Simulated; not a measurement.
# I on Mg(0001): change of the work function, part 2 of 3

How does I on the fcc site change the work function of Mg(0001) as the layer fills?

Plane-wave DFT, PBE, built-in PAW.

So far, work function, upper face (eV): step 2 (the clean slab) 3.79.

## Step 3: Adsorbate added, k-mesh 6×6×1, coverage 0.25 ML

System of this step: I/Mg(0001). The cell holds 17 atoms: 16 Mg and 1 I. Cell: a = 6.420 Å, b = 6.420 Å, c = 28.058 Å, α = 90.0°, β = 90.0°, γ = 60.0°. Vacuum lies along c.

The clean slab as it ended is repeated in the plane and the adsorbate is set on one face; the cell's size fixes the coverage, and the k-mesh shrinks with it to keep the sampling density about even. Adsorbate and upper layers relax, since the dipole depends on the height.

Input file input.yaml:

```yaml
crystal:
  lattice:
    - [6.4199999999, 0.0, 0.0]
    - [3.21, 5.5598830922, 0.0]
    - [0.0, 0.0, 28.0579426736]
  atoms:
    - { symbol: Mg, position: [0.3333333333, 0.3333333333, 0.3207647868] }
    - { symbol: Mg, position: [0.0, 0.0, 0.4136625459] }
    - { symbol: Mg, position: [0.3333333333, 0.3333333333, 0.5067419814] }
    - { symbol: Mg, position: [0.0, 0.0, 0.6004804758] }
    - { symbol: Mg, position: [0.3333333333, 0.8333333333, 0.3207647868] }
    - { symbol: Mg, position: [0.0, 0.5, 0.4136625459] }
    - { symbol: Mg, position: [0.3333333333, 0.8333333333, 0.5067419814] }
    - { symbol: Mg, position: [0.0, 0.5, 0.6004804758] }
    - { symbol: Mg, position: [0.8333333333, 0.3333333333, 0.3207647868] }
    - { symbol: Mg, position: [0.5, 0.0, 0.4136625459] }
    - { symbol: Mg, position: [0.8333333333, 0.3333333333, 0.5067419814] }
    - { symbol: Mg, position: [0.5, 0.0, 0.6004804758] }
    - { symbol: Mg, position: [0.8333333333, 0.8333333333, 0.3207647868] }
    - { symbol: Mg, position: [0.5, 0.5, 0.4136625459] }
    - { symbol: Mg, position: [0.8333333333, 0.8333333333, 0.5067419814] }
    - { symbol: Mg, position: [0.5, 0.5, 0.6004804758] }
    - { symbol: I, position: [0.1666666667, 0.1666666667, 0.6792352132] }
kpoints:
  mp_grid: { grid: [6, 6, 1] }
hamiltonian:
  xc: pbe
scf:
  occupations: { method: fermi_dirac, width: 0.1 }
  convergence: { dr2_threshold: 1.0e-08 }
efield:
  axis: 3
  dipole_correction: true
  ramp_position: 0.97
  ramp_width: 0.06
relax:
  f_tol: 0.02
  max_steps: 60
  constraints: [{ sites: [0, 1, 4, 5, 8, 9, 12, 13] }]
output:
  dos: { projected: true, e_range: [-8, 4] }
  write_potential: true
  write_density: true
  volumetric_format: npy
  elf: true
```

The run is started by

```
$ dft run input.yaml --threads 4 --pin off --max-ram 6144MiB --backend cpu --events-out ev --progress --plain --runs-dir out
```

Numbers of over 12 decimals in the logs are rounded to 6 here.

The program printed:

```text
[...]
Crystal: 17 atoms, lattice volume = 1001.513 Å³
Basis set: ecut = 420 eV, 19617 PW (Γ), exchange–correlation on 90×90×384 points (8 copies of the dense FFT grid, shifted against one another)
Bands: 107, of which v1, the nominal top of the filled ones, is band 89 counted from 1 (88 counted from 0)
Symmetry: 6 space group operations
[...]
k-points: 7 of 36 (time reversal used)
[...]
SCF iter   1: F=—  HF=-38292.904539 eV  |F-HF|=—  |Δ(HF+E_count)|=         —  Δρ=1.21e-3  dr2=4.31e-1  ethr=1.77e-3  p=-0.060 e·Å  D=-1.08e-2 V/Å  ΔV_dip=0.30 eV  dr2_dipole=1.78e-1  V_vac-E_F(+/−)=4.03/3.72 eV  ⟨swp⟩=17.0  Hψ=4750  notcnv=0  defer=3
[...]
SCF iter   8: F=-38292.887172 eV  HF=-38292.887172 eV  |F-HF|=6.49e-9  |Δ(HF+E_count)|=   1.78e-8  Δρ=3.51e-7  dr2=2.22e-9  ethr=5.65e-12  p=-0.037 e·Å  D=-6.60e-3 V/Å  ΔV_dip=0.19 eV  dr2_dipole=6.18e-11  V_vac-E_F(+/−)=3.92/3.73 eV  ⟨swp⟩=14.6  Hψ=4934  notcnv=0
SCF 1 converged in 8 iterations: F = -38292.887172 eV  dr2 = 2.22e-9
[...]
relax step   1: F+E_penalty+E_count = -38292.88717189 eV  Δ(F+E_penalty+E_count) = +0.000e0 eV  max|allowed force component| = 6.253e-1 eV/Å  Δτ_max = 0.0000 Å  (8 SCF iters, accepted)
[...]
SCF iter   8: F=-38292.964124 eV  HF=-38292.964124 eV  |F-HF|=2.21e-9  |Δ(HF+E_count)|=   2.54e-8  Δρ=3.24e-7  dr2=4.23e-9  ethr=5.65e-12  p=-0.087 e·Å  D=-1.56e-2 V/Å  ΔV_dip=0.44 eV  dr2_dipole=8.97e-10  V_vac-E_F(+/−)=4.17/3.74 eV  ⟨swp⟩=13.4  Hψ=4556  notcnv=0
SCF 2 converged in 8 iterations: F = -38292.964124 eV  dr2 = 4.23e-9
relax step   2: F+E_penalty+E_count = -38292.96412383 eV  Δ(F+E_penalty+E_count) = -7.695e-2 eV  max|allowed force component| = 5.502e-2 eV/Å  Δτ_max = 0.1230 Å  (8 SCF iters, accepted)
SCF iter   1: F=—  HF=-38292.965347 eV  |F-HF|=—  |Δ(HF+E_count)|=         —  Δρ=9.37e-5  dr2=3.70e-4  ethr=1.27e-5  p=-0.087 e·Å  D=-1.56e-2 V/Å  ΔV_dip=0.44 eV  dr2_dipole=9.06e-5  V_vac-E_F(+/−)=4.18/3.74 eV  ⟨swp⟩=3.6  Hψ=1331  notcnv=0  defer=12
[...]
SCF iter   7: F=-38292.965353 eV  HF=-38292.965353 eV  |F-HF|=1.22e-9  |Δ(HF+E_count)|=   1.83e-8  Δρ=1.78e-7  dr2=5.77e-10  ethr=5.65e-12  p=-0.087 e·Å  D=-1.57e-2 V/Å  ΔV_dip=0.44 eV  dr2_dipole=1.28e-11  V_vac-E_F(+/−)=4.18/3.74 eV  ⟨swp⟩=12.7  Hψ=4306  notcnv=0
SCF 3 converged in 7 iterations: F = -38292.965353 eV  dr2 = 5.77e-10
relax step   3: F+E_penalty+E_count = -38292.96535299 eV  Δ(F+E_penalty+E_count) = -1.229e-3 eV  max|allowed force component| = 1.301e-2 eV/Å  Δτ_max = 0.0270 Å  (7 SCF iters, accepted)
NSCF: frozen V_eff on 7 k-points
[...]
SCF converged after 7 iterations
Free energy (F): -38292.965353 eV
[...]
Internal energy: -38292.691487 eV  (E = F + TS)
E sigma→0 (E₀):  -38292.828420 eV
Entropy (-TS):   -0.273866 eV (-16.110 meV/atom)
Fermi energy:    0.061935 eV
Dipole field:    D = -0.015708 V/Å  (p = -0.086937 e·Å, saw-weighted, corrected)
Work function:   Φ+ = 4.1761 eV   Φ− = 3.7354 eV
[...]
--- Forces (eV/Å), atoms counted from 1 ---
  atom   1  Mg    -0.04343796    -0.02507892    -0.02106852
  atom   2  Mg     0.04267012     0.02463561     0.01935350
  atom   3  Mg    -0.00044118    -0.00025471     0.00097716
  atom   4  Mg     0.00152290     0.00087925     0.00759250
  atom   5  Mg     0.00000000     0.05015783    -0.02106852
  atom   6  Mg    -0.00000000    -0.04927121     0.01935350
  atom   7  Mg     0.00000000     0.00050943     0.00097716
  atom   8  Mg    -0.00000000    -0.00175849     0.00759250
  atom   9  Mg     0.04343796    -0.02507892    -0.02106852
  atom  10  Mg    -0.04267012     0.02463561     0.01935350
  atom  11  Mg     0.00044118    -0.00025471     0.00097716
  atom  12  Mg    -0.00152290     0.00087925     0.00759250
  atom  13  Mg     0.00000000    -0.00000000    -0.05003053
  atom  14  Mg    -0.00000000     0.00000000     0.05492220
  atom  15  Mg     0.00000000     0.00000000    -0.00386113
  atom  16  Mg    -0.00000000    -0.00000000    -0.00858128
  atom  17  I     -0.00000000    -0.00000000    -0.01301261
  max |Σ_I F_I| component: 5.72e-7 eV/Å
--- Band table (eV; the first three rows and the last of 7) ---
  k-point 0: bands = [... 85 lower, -1.0713, -1.0153, -0.9258, -0.9258, -0.5282, 0.2385, 0.2385, 0.3694, ... 14 higher]
  k-point 1: bands = [... 85 lower, -0.8904, -0.6619, -0.5078, -0.3193, -0.1812, 0.1432, 0.2285, 0.7296, ... 14 higher]
  k-point 2: bands = [... 85 lower, -0.6943, -0.3511, -0.0499, 0.1598, 0.2504, 1.0411, 1.0866, 1.1221, ... 14 higher]
  k-point 6: bands = [... 85 lower, -0.2625, -0.2625, -0.2357, 0.3609, 0.4182, 0.4295, 0.7925, 0.8152, ... 14 higher]
--- Relaxed structure (3 steps of the walk, 3 accepted, 0 SCFs on fresh bases) ---
  F+E_penalty+E_count = -38292.96535299 eV   max|allowed force component| = 1.301e-2 eV/Å
  atoms:
    - { symbol: Mg, position: [0.333333, 0.333333, 0.320765] }
    - { symbol: Mg, position: [2.6667121670171395e-17, 2.6667121670171398e-17, 0.413663] }
    - { symbol: Mg, position: [0.331840, 0.331840, 0.506524] }
    - { symbol: Mg, position: [-0.00456621, -0.00456621, 0.599800] }
    - { symbol: Mg, position: [0.333333, 0.833333, 0.320765] }
    - { symbol: Mg, position: [5.551115123125783e-17, 0.500000, 0.413663] }
    - { symbol: Mg, position: [0.331840, 0.836320, 0.506524] }
    - { symbol: Mg, position: [-0.00456621, 0.509132, 0.599800] }
    - { symbol: Mg, position: [0.833333, 0.333333, 0.320765] }
    - { symbol: Mg, position: [0.500000, 2.66671216701714e-17, 0.413663] }
    - { symbol: Mg, position: [0.836320, 0.331840, 0.506524] }
    - { symbol: Mg, position: [0.509132, -0.00456621, 0.599800] }
    - { symbol: Mg, position: [0.833333, 0.833333, 0.320765] }
    - { symbol: Mg, position: [0.5, 0.500000, 0.413663] }
    - { symbol: Mg, position: [0.833333, 0.833333, 0.504774] }
    - { symbol: Mg, position: [0.5, 0.500000, 0.595135] }
    - { symbol: I, position: [0.166667, 0.166667, 0.682076] }
```

The job ended after 46 s (4 threads of Arm Neoverse V2, shared host; peak memory 2.6 GiB; 3 min of CPU time).

Step by step:

```csv
step,energy less that of the first step (eV),largest force component (eV/Å)
1,0.0000,0.6253
2,-0.0770,0.0550
3,-0.0782,0.0130
```

The run keeps the 6 symmetry operations that it works with, so distortions that break them were not tested.

The atoms that moved most (Å):

```csv
atom,dx,dy,dz,length
Mg16,0.000,0.000,-0.150,0.150
I17,0.000,0.000,0.080,0.080
Mg15,0.000,0.000,-0.055,0.055
Mg12,0.044,-0.025,-0.019,0.054
Mg8,0.000,0.051,-0.019,0.054
Mg4,-0.044,-0.025,-0.019,0.054
Mg11,0.014,-0.008,-0.006,0.018
Mg3,-0.014,-0.008,-0.006,0.018
```

Final coordinates:

```cif
data_structure
_symmetry_space_group_name_H-M 'P 1'
_symmetry_Int_Tables_number 1
_cell_length_a 6.4200
_cell_length_b 6.4200
_cell_length_c 28.0579
_cell_angle_alpha 90.000
_cell_angle_beta 90.000
_cell_angle_gamma 60.000
_cell_volume 1001.51
loop_
_atom_site_label
_atom_site_type_symbol
_atom_site_fract_x
_atom_site_fract_y
_atom_site_fract_z
_atom_site_occupancy
Mg1 Mg 0.33333 0.33333 0.32076 1
Mg2 Mg 0.00000 0.00000 0.41366 1
Mg3 Mg 0.33184 0.33184 0.50652 1
Mg4 Mg 0.99543 0.99543 0.59980 1
Mg5 Mg 0.33333 0.83333 0.32076 1
Mg6 Mg 0.00000 0.50000 0.41366 1
Mg7 Mg 0.33184 0.83632 0.50652 1
Mg8 Mg 0.99543 0.50913 0.59980 1
Mg9 Mg 0.83333 0.33333 0.32076 1
Mg10 Mg 0.50000 0.00000 0.41366 1
Mg11 Mg 0.83632 0.33184 0.50652 1
Mg12 Mg 0.50913 0.99543 0.59980 1
Mg13 Mg 0.83333 0.83333 0.32076 1
Mg14 Mg 0.50000 0.50000 0.41366 1
Mg15 Mg 0.83333 0.83333 0.50477 1
Mg16 Mg 0.50000 0.50000 0.59514 1
I17 I 0.16667 0.16667 0.68208 1
```

This step gave:

| Item | Value |
| --- | --- |
| energy at zero smearing | -38292.8284 eV |
| work function, upper face | 4.176 eV |
| work function, lower face | 3.735 eV |
| dipole along the normal | -0.08694 e·Å |
| step between the vacuum levels | 0.4407 eV |

Running mean over 2.60652 Å of the planar mean; the ramp of the sawtooth is left out. The electron's electrostatic potential energy less the Fermi level by z:

```
z (Å)  electron's electrostatic potential energy less the Fermi level (eV)
  3.5                                                                 3.73
  4.0                                                                 3.73
  4.5                                                                 3.73
  5.0                                                                 3.72
  5.5                                                                 3.69
  6.0                                                                 3.59
  6.5                                                                 3.30
  7.0                                                                 2.56
  7.5                                                                0.645
  8.0                                                                -2.12
  8.5                                                                -3.61
  9.0                                                                -4.04
  9.5                                                                -4.09
 10.0                                                                -4.05
 10.5                                                                -4.03
 11.0                                                                -4.03
 11.5                                                                -4.03
 12.0                                                                -4.03
 12.5                                                                -4.07
 13.0                                                                -4.09
 13.5                                                                -4.05
 14.0                                                                -4.03
 14.5                                                                -4.03
 15.0                                                                -4.06
 15.5                                                                -4.09
 16.0                                                                -4.12
 16.5                                                                -4.18
 17.0                                                                -4.18
 17.5                                                                -3.83
 18.0                                                                -2.10
 18.5                                                                0.171
 19.0                                                                 1.35
 19.5                                                                 1.99
 20.0                                                                 2.61
 20.5                                                                 3.16
 21.0                                                                 3.68
 21.5                                                                 4.04
 22.0                                                                 4.15
 22.5                                                                 4.17
 23.0                                                                 4.17
 23.5                                                                 4.18
 24.0                                                                 4.18
 24.5                                                                 4.18
```

The density of states has structure finer than the step of the table below, so its rows give means over 0.5 eV, whole bins alone (the curve runs from -8 to 1.98 eV). Peaks (eV: height): -3.70: 18.7, -3.52: 18.0, -2.95: 14.7, -1.68: 14.6, -0.72: 19.5, 0.09: 13.4, 1.80: 17.5.

Table of density of states by energy, zero at the Fermi level; means over each step:

| energy (eV) | density of states (states/eV a cell) |
| --- | --- |
| -7.0 | 0 |
| -6.5 | 0.953 |
| -6.0 | 1.78 |
| -5.5 | 3.50 |
| -5.0 | 2.74 |
| -4.5 | 4.90 |
| -4.0 | 6.40 |
| -3.5 | 9.30 |
| -3.0 | 6.80 |
| -2.5 | 4.70 |
| -2.0 | 6.68 |
| -1.5 | 6.30 |
| -1.0 | 7.38 |
| -0.5 | 7.41 |
| 0.0 | 8.09 |
| 0.5 | 5.40 |
| 1.0 | 9.59 |
| 1.5 | 8.59 |

Projected DOS per atom over height of the atomic layer and energy from the Fermi level. Layers: Mg4 Mg4 Mg4 Mg4 I from below.

Ten even steps from '0' (0.00 states/eV) to '9' (4.06 states/eV), each cell a mean:
```
00000
00000
00000
00000
00000
00000
00000
00000
10001
00001
00003
00005
00009
00003
00002
00000
00000
00000
00000
00000
00000
00000
```
Columns: height of the atomic layer (Å) from 9 to 19.1 (not evenly spaced); rows upwards: energy from the Fermi level (eV) from -7.96 to 1.95.

ELF in the ca plane at fractional y = 0.000, with atoms of Mg within 0.2 Å of it. It is the smooth field of the valence electrons, not physical close to the nuclei.

Ten even steps from '0' (0.00) to '9' (0.78), each cell a mean:
```
73144431578888751344410222332110000000000000
65113212677666652123202110000000000000000000
56421135653123555311245310000000000000000000
45666666641001455678997420000000000000000000
45666666641001455678897420000000000000000000
56421135653223555311245310000000000000000000
65113212677666652133202110000000000000000000
73144431578888751344411222332110000000000000
73143431588888761343411467765321000000000000
74134421678777762144304799997631000000000000
66311114675335675211027999999752100000000000
56654456652001477642247988899853100000000000
56777666641001467754348888899863100000000000
56654456652001477642247988899853100000000000
66311114675335675200027999999752100000000000
74134421678777762144304799998631000000000000
73143441588888761343511467765321000000000000
```
Columns run along c (16.0 Å, from fractional 0.36 to 0.93 of the cell), rows up along a (6.4 Å). Atoms in or near the plane, at fractional coordinates: Mg at (0.41, 0.00), Mg at (0.60, 0.00), Mg at (0.41, 0.50), Mg at (0.60, 0.51).

Electrostatic potential energy in the ca plane at fractional y = 0.000, with atoms of Mg within 0.2 Å of it. With pseudopotentials it is smooth inside the atoms' cores, unlike the true potential.

Ten even steps from '0' (-48 eV) to '9' (4 eV), each cell a mean:
```
98720047999999998400168999999999999999999999
99864578999999998743579999999999999999999999
99988889998888999888889999999999999999999999
99999999998788999999999999999999999999999999
99999999998788999999999999999999999999999999
99988889998888999887889999999999999999999999
99864478999999998743579999999999999999999999
98720047999999998400168999999999999999999999
98610037999999998400068999999999999999999999
99741158999999998631478999999999999999999999
99876788999889999877789988899999999999999999
99998899998888999988899876689999999999999999
99999999998778999999999865679999999999999999
99998899998888999988899876689999999999999999
99877788999889999877789988899999999999999999
99741158999999998621478999999999999999999999
98610037999999998300068999999999999999999999
```
Columns run along c (16.0 Å, from fractional 0.36 to 0.93 of the cell; values clipped at the 3rd and 97th percentile), rows up along a (6.4 Å). Atoms in or near the plane, at fractional coordinates: Mg at (0.41, 0.00), Mg at (0.60, 0.00), Mg at (0.41, 0.50), Mg at (0.60, 0.51).

Valence density in the ca plane at fractional y = 0.000, with atoms of Mg within 0.2 Å of it. It is the smooth field of the valence electrons, not physical close to the nuclei.

Ten steps, logarithmic in the rise over the least value, from '0' (0 e/Å³) to '9' (23 e/Å³), each cell a mean:
```
00158841000000000389610000000000000000000000
00013310000000000134200000000000000000000000
00000000000000000011000000000000000000000000
00000000000000000000000000000000000000000000
00000000000000000000000000000000000000000000
00000000000000000011000000000000000000000000
00024310000000000145300000000000000000000000
00169841000000000389710000000000000000000000
00169951000000000489710000000000000000000000
00147620000000000256410111100000000000000000
00011100000000000011001112110000000000000000
00000000000000000000001122221000000000000000
00000000000100000000001223321000000000000000
00000000000000000000001122221000000000000000
00011100000000000011101112110000000000000000
00146620000000000156410111100000000000000000
00179951000000000499710000000000000000000000
```
Columns run along c (16.0 Å, from fractional 0.36 to 0.93 of the cell), rows up along a (6.4 Å). Atoms in or near the plane, at fractional coordinates: Mg at (0.41, 0.00), Mg at (0.60, 0.00), Mg at (0.41, 0.50), Mg at (0.60, 0.51).

The relaxation took 3 steps and lowered the energy by 0.078 eV; the largest force on the free atoms ends at 0.013 eV/Å.

By hand: a sheet of dipoles makes a step −p/(ε₀A) in the electron's potential. With e/ε₀ = 180.95 V·Å, p = -0.08694 e·Å and A = 35.69 Å², that is −180.95 × (-0.08694) / 35.69 = +0.441 eV, and the two vacuum levels of the run differ by +0.441 eV.

The covered face has 4.18 eV, +0.39 eV against the clean one; the bare back face has moved by -0.06 eV, a measure of how thin the slab is.

(Part 2 of 3 ends here.)

[Logs are printed without paths, hosts, clocks, repeated set-up lines and the standing remarks that a program may print on its own settings, such as how far it seeks lower states.]

[Hosts, paths, dates, database ids (printed as entryN), source tags and the programs' standing remarks are cut or masked in the printed files.]

[Maps of the electrostatic potential energy from the program leave out the sawtooth potential of an applied field or a dipole correction, so their vacuum need not be flat; planar profiles and work functions include it.]

[The density of states shown here was stored with 400 of the rows of the run's finer table, so its peaks can read low, often by over a quarter, or be missed, and its means over a window can be off by a tenth or more.]
